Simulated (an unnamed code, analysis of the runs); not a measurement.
# Scatterers in a linear Hf chain, part 6 of 6

Which defect blocks the current most, and in which spin?

unnamed code; DFT PBE, plane waves, PAW; relaxation of a chain's period (the session's first sound run).

So far, conductance of the junction (G₀): step 5 (transmission, 12 atoms, defect one Hf replaced by Sb) 1.63; step 8 (transmission, 14 atoms, defect HH set into the chain) 0.494; step 11 (transmission between the leads, 16 atoms, defect CCCC set into the chain) 0.0839.

**12. Landauer integrals, 16 atoms**

This step: Landauer integrals over the computed T(E), interpolated linearly between its energies (analysis of the runs above).

Numbers from this step:

```yaml
conductance_at_300_k_interpolated_from_t_e: 0.08419 G₀
thermopower_at_300_k: -12.73 μV/K
lorenz_number_over_l0: 1.103
spin_polarisation_of_the_transmission: -44.18 %
```

T(E) held rigid; rough near sharp steps of T(E). Table of conductance at 300 K by shift of the leads' level:

| shift of the leads' level (eV) | conductance at 300 K (G₀) |
| --- | --- |
| -1.55 | 0.00739 |
| -1.45 | 0.0667 |
| -1.35 | 0.156 |
| -1.25 | 0.324 |
| -1.15 | 0.740 |
| -1.05 | 1.32 |
| -0.95 | 1.58 |
| -0.85 | 1.52 |
| -0.75 | 1.34 |
| -0.65 | 1.20 |
| -0.55 | 0.875 |
| -0.45 | 0.555 |
| -0.35 | 0.297 |
| -0.25 | 0.150 |
| -0.15 | 0.0928 |
| -0.05 | 0.0801 |
| 0.05 | 0.0948 |
| 0.15 | 0.138 |
| 0.25 | 0.203 |
| 0.35 | 0.253 |
| 0.45 | 0.258 |
| 0.55 | 0.281 |
| 0.65 | 0.425 |
| 0.75 | 0.580 |
| 0.85 | 0.514 |
| 0.95 | 0.480 |
| 1.05 | 0.593 |
| 1.15 | 0.485 |
| 1.25 | 0.195 |
| 1.35 | 0.0112 |

T(E) held rigid; rough near sharp steps of T(E). Thermopower at 300 K against shift of the leads' level:

| shift of the leads' level (eV) | thermopower at 300 K (μV/K) |
| --- | --- |
| -1.55 | -240 |
| -1.45 | -93.6 |
| -1.40 | -58.3 |
| -1.30 | -55.5 |
| -1.25 | -55.4 |
| -1.15 | -58.8 |
| -1.10 | -40.0 |
| -1.00 | -13.3 |
| -0.90 | 3.14 |
| -0.85 | 9.07 |
| -0.75 | 6.74 |
| -0.70 | 7.51 |
| -0.60 | 22.9 |
| -0.55 | 28.8 |
| -0.45 | 38.7 |
| -0.35 | 50.8 |
| -0.30 | 51.4 |
| -0.20 | 36.9 |
| -0.15 | 24.5 |
| -0.05 | -1.43 |
| 0.00 | -12.7 |
| 0.10 | -27.8 |
| 0.15 | -30.1 |
| 0.25 | -23.2 |
| 0.35 | -7.50 |
| 0.40 | -1.39 |
| 0.50 | -6.41 |
| 0.55 | -19.5 |
| 0.65 | -32.5 |
| 0.70 | -22.0 |
| 0.80 | 8.71 |
| 0.90 | 5.11 |
| 0.95 | -10.4 |
| 1.05 | 0.382 |
| 1.10 | 15.4 |
| 1.20 | 55.5 |
| 1.25 | 128 |
| 1.35 | 318 |

The two levels move by half the bias each and T(E) is held rigid. The current from the zero-bias T(E) by bias:

| bias (V) | current from the zero-bias T(E) (μA) |
| --- | --- |
| 0.000 | 0 |
| 0.100 | 0.661 |
| 0.200 | 1.37 |
| 0.300 | 2.19 |
| 0.400 | 3.18 |
| 0.500 | 4.41 |
| 0.600 | 5.94 |
| 0.700 | 7.86 |
| 0.800 | 10.2 |
| 0.900 | 13.1 |
| 1.000 | 16.5 |
| 1.100 | 20.6 |
| 1.200 | 25.6 |
| 1.300 | 31.4 |
| 1.400 | 38.1 |
| 1.500 | 45.3 |
| 1.600 | 52.9 |
| 1.700 | 60.7 |
| 1.800 | 68.6 |
| 1.900 | 76.6 |
| 2.000 | 84.6 |

The thermopower is -12.7 μV/K. The Lorenz ratio is 1.10, where the Wiedemann-Franz law gives 1. Moving the level by up to 0.1 eV either way gives -28 to 11 μV/K.

**13. The same system on other settings: output.transmission.temperature = 600.0**

This step: DFT PBE, plane waves, PAW; transmission of a junction in a chain; changed: output.transmission.temperature = 600.0 (unnamed code).

System of this step: linear Hf chain, one Hf replaced by Sb. The cell holds 12 atoms: 11 Hf and 1 Sb. Cell: a = 7.500 Å, b = 7.500 Å, c = 30.555 Å, α = 90.0°, β = 90.0°, γ = 90.0°. Regions: held atoms, 7 atoms (7 Hf); free atoms, 5 atoms (4 Hf and 1 Sb). Vacuum lies along a and b. The structure's axis is c.

The atoms of the transmission run (one Hf replaced by Sb) are kept and the input is varied, to see whether the result depends on it. The ELF is not written this time.

File input.yaml:

```yaml
crystal:
  lattice:
    - [7.5, 0.0, 0.0]
    - [0.0, 7.5, 0.0]
    - [0.0, 0.0, 30.5549100335]
  atoms:
    - { symbol: Hf, position: [0.5, 0.5, 0.0], spin: 0.06 }
    - { symbol: Hf, position: [0.5, 0.5, 0.085100643], spin: 0.06 }
    - { symbol: Hf, position: [0.5, 0.5, 0.170201287], spin: 0.06 }
    - { symbol: Hf, position: [0.5, 0.5, 0.25530193], spin: 0.06 }
    - { symbol: Hf, position: [0.5, 0.5, 0.3371076843], spin: 0.08 }
    - { symbol: Hf, position: [0.5, 0.5, 0.4157711194], spin: 0.08 }
    - { symbol: Sb, position: [0.5, 0.5, 0.5] }
    - { symbol: Hf, position: [0.5, 0.5, 0.5842288806], spin: 0.08 }
    - { symbol: Hf, position: [0.5, 0.5, 0.6628923157], spin: 0.08 }
    - { symbol: Hf, position: [0.5, 0.5, 0.74469807], spin: 0.06 }
    - { symbol: Hf, position: [0.5, 0.5, 0.829798713], spin: 0.06 }
    - { symbol: Hf, position: [0.5, 0.5, 0.914899357], spin: 0.06 }
magnetization:
  spin_polarized: true
kpoints:
  mp_grid: { grid: [1, 1, 4] }
scf:
  occupations: { method: fermi_dirac, width: 0.05 }
hamiltonian:
  xc: pbe
output:
  transmission:
    e_range: [-2, 2]
    de: 0.035
    kmesh: [1, 1]
    reduced_basis: true
    leads: [[11, 0]]
    temperature: 600.0
  dos: { projected: true, e_range: [-4, 3] }
  write_potential: true
  write_density: true
  volumetric_format: npy
```

On the command line:

```bash
> dft run input.yaml --threads 4 --pin off --max-ram 8192MiB --backend cpu --events-out ev --progress --plain --runs-dir out
```

Numbers of over 12 decimals in the logs are rounded to 6 here.

Log:

```text
[...]
Crystal: 12 atoms, lattice volume = 1718.714 Å³
Basis set: ecut = 420 eV, 33703 PW (Γ)
Bands: 182, of which v1, the nominal top of the filled ones, is band 151 counted from 1 (150 counted from 0)
Symmetry: 16 space group operations
[...]
k-points: 3 of 4
[...]
Starting moments: Σ|m| = 0.74 μB on 11 of 12 sites
[...]
SCF iter   1: F=—  HF=-179371.319097 eV  |F-HF|=—  |Δ(HF+E_count)|=         —  Δρ=1.51e-2 (↑1.50e-2 ↓1.51e-2)  dr2=3.09e1  dr2_m=4.04e-3  M=0.182 μB ∫|m|=0.193 μB  β_m=0.30  ethr=3.10e-3  ⟨swp⟩=7.0  Hψ=3942  notcnv=0
[...]
SCF iter  25: F=-179372.749021 eV  HF=-179372.749021 eV  |F-HF|=1.46e-10  |Δ(HF+E_count)|=   1.83e-9  Δρ=1.68e-7 (↑1.42e-7 ↓1.68e-7)  dr2=1.23e-9  dr2_m=2.61e-10  M=3.350 μB ∫|m|=3.402 μB  ethr=3.21e-12  ⟨swp⟩=3.0  Hψ=3637  notcnv=0
SCF 1 converged in 25 iterations: F = -179372.749021 eV  dr2 = 1.23e-9
[...]
transmission: 78 of 468 steps passed
transmission: 117 of 468 steps passed
[...]
transmission: 468 of 468 steps passed
[...]
SCF converged after 25 iterations
Magnetization: 3.3497 μB (152.1748 up, 148.8252 down)
Absolute magnetization: 3.4170 μB (∫|ρ↑−ρ↓|, with the PAW one-centre terms)
[...]
Per-site moments (μB) at R_I (Å): [(0.107273, 1.072600), (0.103782, 1.072600), (0.135411, 1.072600), (0.114421, 1.031072), (0.069517, 0.991466), (0.087272, 0.991466), (0.018622, 1.061612), (0.087272, 0.991466), (0.069517, 0.991466), (0.114421, 1.031072), (0.135411, 1.072600), (0.103782, 1.072600)]
Free energy (F): -179372.749021 eV
[...]
Internal energy: -179372.528144 eV  (E = F + TS)
E sigma→0 (E₀):  -179372.638582 eV
Entropy (-TS):   -0.220876 eV (-18.406 meV/atom)
Fermi energy:    0.173609 eV
[...]
--- Band table (eV; the first three rows and the last of 6) ---
  k-point 0 ↑: bands = [... 147 lower, -0.2420, -0.1372, -0.1372, 0.0593, 0.1051, 0.1718, 0.2973, 0.3325, ... 27 higher]
  k-point 1 ↑: bands = [... 147 lower, -0.0607, -0.0009, -0.0009, 0.0487, 0.1058, 0.1697, 0.3005, 0.3332, ... 27 higher]
  k-point 2 ↑: bands = [... 147 lower, 0.0353, 0.1065, 0.1109, 0.1109, 0.1217, 0.1677, 0.3037, 0.3340, ... 27 higher]
  k-point 2 ↓: bands = [... 147 lower, 0.2805, 0.2805, 0.2929, 0.3059, 0.3799, 0.4317, 0.4391, 0.4711, ... 27 higher]
--- Transmission ---
  basis      : 497 plane waves across, 39 finite elements along
  points     : 1, standing for a mesh of 1 x 1
[...]
filled         : 30.3 meV under the level at which it is neutral
    channels       : 5.000000e0 up, 4.000000e0 down
[...]
junction   : crystal 0 to crystal 0, 0.60 to 28.56 Å
    transmission   : 1.538258e0 up, 1.720846e0 down
[...]
conductance    : 2.2516e14 S/m² at 600 K (2.2513e14 on every other energy)
[...]
resistance     : 2.7370e-3 Ω µm² beyond half of each lead's own
```

The job ended after 6.5 min (4 threads of Arm Neoverse N1, shared host; peak memory 5.6 GiB; 25 min of CPU time).

This step gave:

| Item | Value |
| --- | --- |
| energy at zero smearing | -179372.6386 eV |
| total moment | 3.350 μB |
| absolute moment | 3.417 μB |
| transmission at the energy nearest the Fermi level, spin up | 1.538 |
| transmission at the energy nearest the Fermi level, spin down | 1.721 |
| step of the lead's Hamiltonian | 72.1 meV |
| conductance of the junction | 1.635 G₀ |

Table of transmission by energy, zero at the Fermi level:

| energy (eV) | spin up | spin down |
| --- | --- | --- |
| -2.000 | 0.833 | 0.878 |
| -1.790 | 0.847 | 0.828 |
| -1.615 | 0.843 | 0.747 |
| -1.405 | 1.38 | 0.599 |
| -1.195 | 1.74 | 1.77 |
| -0.985 | 2.80 | 1.89 |
| -0.810 | 2.61 | 2.44 |
| -0.705 | 2.52 | 2.58 |
| -0.600 | 2.43 | 2.40 |
| -0.390 | 2.23 | 1.87 |
| -0.215 | 1.95 | 1.69 |
| -0.005 | 1.54 | 1.72 |
| 0.205 | 1.24 | 1.79 |
| 0.415 | 1.12 | 1.63 |
| 0.590 | 1.11 | 1.30 |
| 0.800 | 0.942 | 0.941 |
| 1.010 | 0.606 | 0.757 |
| 1.185 | 0.455 | 0.595 |
| 1.395 | 0.475 | 0.465 |
| 1.605 | 0.891 | 0.361 |
| 1.745 | 0.881 | 0.982 |
| 1.815 | 0.870 | 0.936 |

The open channels of the lead by energy, zero at the Fermi level:

| energy (eV) | spin up | spin down |
| --- | --- | --- |
| -2.000 | 1 | 1 |
| -1.895 | 1 | 1 |
| -1.790 | 1 | 1 |
| -1.685 | 1 | 1 |
| -1.615 | 1 | 1 |
| -1.510 | 1 | 1 |
| -1.405 | 3 | 1 |
| -1.300 | 3 | 1 |
| -1.195 | 3 | 3 |
| -1.090 | 3 | 3 |
| -0.985 | 4 | 3 |
| -0.915 | 4 | 4 |
| -0.810 | 4 | 4 |
| -0.705 | 4 | 4 |
| -0.600 | 4 | 4 |
| -0.495 | 4 | 4 |
| -0.390 | 4 | 4 |
| -0.285 | 4 | 4 |
| -0.215 | 4 | 4 |
| -0.110 | 4 | 4 |
| -0.005 | 5 | 4 |
| 0.100 | 5 | 4 |
| 0.205 | 6 | 5 |
| 0.310 | 6 | 6 |
| 0.415 | 6 | 6 |
| 0.485 | 6 | 6 |
| 0.590 | 6 | 6 |
| 0.695 | 6 | 6 |
| 0.800 | 6 | 6 |
| 0.905 | 6 | 6 |
| 1.010 | 6 | 6 |
| 1.115 | 6 | 6 |
| 1.185 | 4 | 6 |
| 1.290 | 4 | 4 |
| 1.395 | 4 | 4 |
| 1.500 | 4 | 4 |
| 1.605 | 3 | 4 |
| 1.710 | 3 | 3 |
| 1.815 | 3 | 3 |
| 1.885 | 3 | 3 |

It took 6.5 min against 6.6 min for the run it varies, and the conductance is 1.63 G₀ against 1.63 G₀.

Side by side:

| quantity | this run | the run it varies | difference |
| --- | --- | --- | --- |
| conductance of the junction (G₀) | 1.6346 | 1.6286 | 0.00603 |

**14. What came out**

| Item | Value |
| --- | --- |
| conductance of the perfect wire | 4.49 G₀ |
| conductance, one Hf replaced by Sb | 1.63 G₀ |
| thermopower, one Hf replaced by Sb | 2.99 μV/K |
| conductance, HH set into the chain | 0.494 G₀ |
| thermopower, HH set into the chain | 3.93 μV/K |
| conductance, CCCC set into the chain | 0.0839 G₀ (one error term of 88 %, so a rough value at best) |
| thermopower, CCCC set into the chain | -12.7 μV/K (rough, as the conductance is) |
| spin polarisation of T at the Fermi level, CCCC set into the chain | -44.2 % |

In words: The lowest conductance comes with CCCC set into the chain (0.0839 G₀) and the highest with one Hf replaced by Sb (1.63 G₀). With one Hf replaced by Sb, 37 % of the conductance of that run's own lead (4.38 G₀) is left. With HH set into the chain, 11 % of the conductance of that run's own lead (4.57 G₀) is left, so it blocks most of the current. With CCCC set into the chain, 2 % of the conductance of that run's own lead (4.55 G₀) is left, so it blocks most of the current. Transport is coherent and elastic here: the atoms are frozen, so scattering by vibrations plays no part. The free region is short: held atoms still bear up to 1.5 eV/Å after a relaxation, and in that cell it isn't centred on the defect. Spin-orbit coupling is left out, which matters for the bands of heavy atoms. No search over magnetic orders was made; another may lie lower. In 4 runs the program finds the step of the lead's Hamiltonian too large, so longer leads may change the transmission. One term of the program's error estimate for a conductance, of a junction or of the perfect wire, reaches 88 % in this session. For the perfect chain only parallel moments were started; its antiparallel and spiral orders were not tested. The lead's cell of one atom keeps the chain straight and evenly spaced; a zigzag or dimerised form may lie lower.

[Logs are printed without paths, hosts, clocks, repeated set-up lines and the standing remarks that a program may print on its own settings, such as how far it seeks lower states.]

[Hosts, paths, dates, database ids (printed as entryN), source tags and the programs' standing remarks are cut or masked in the printed files.]
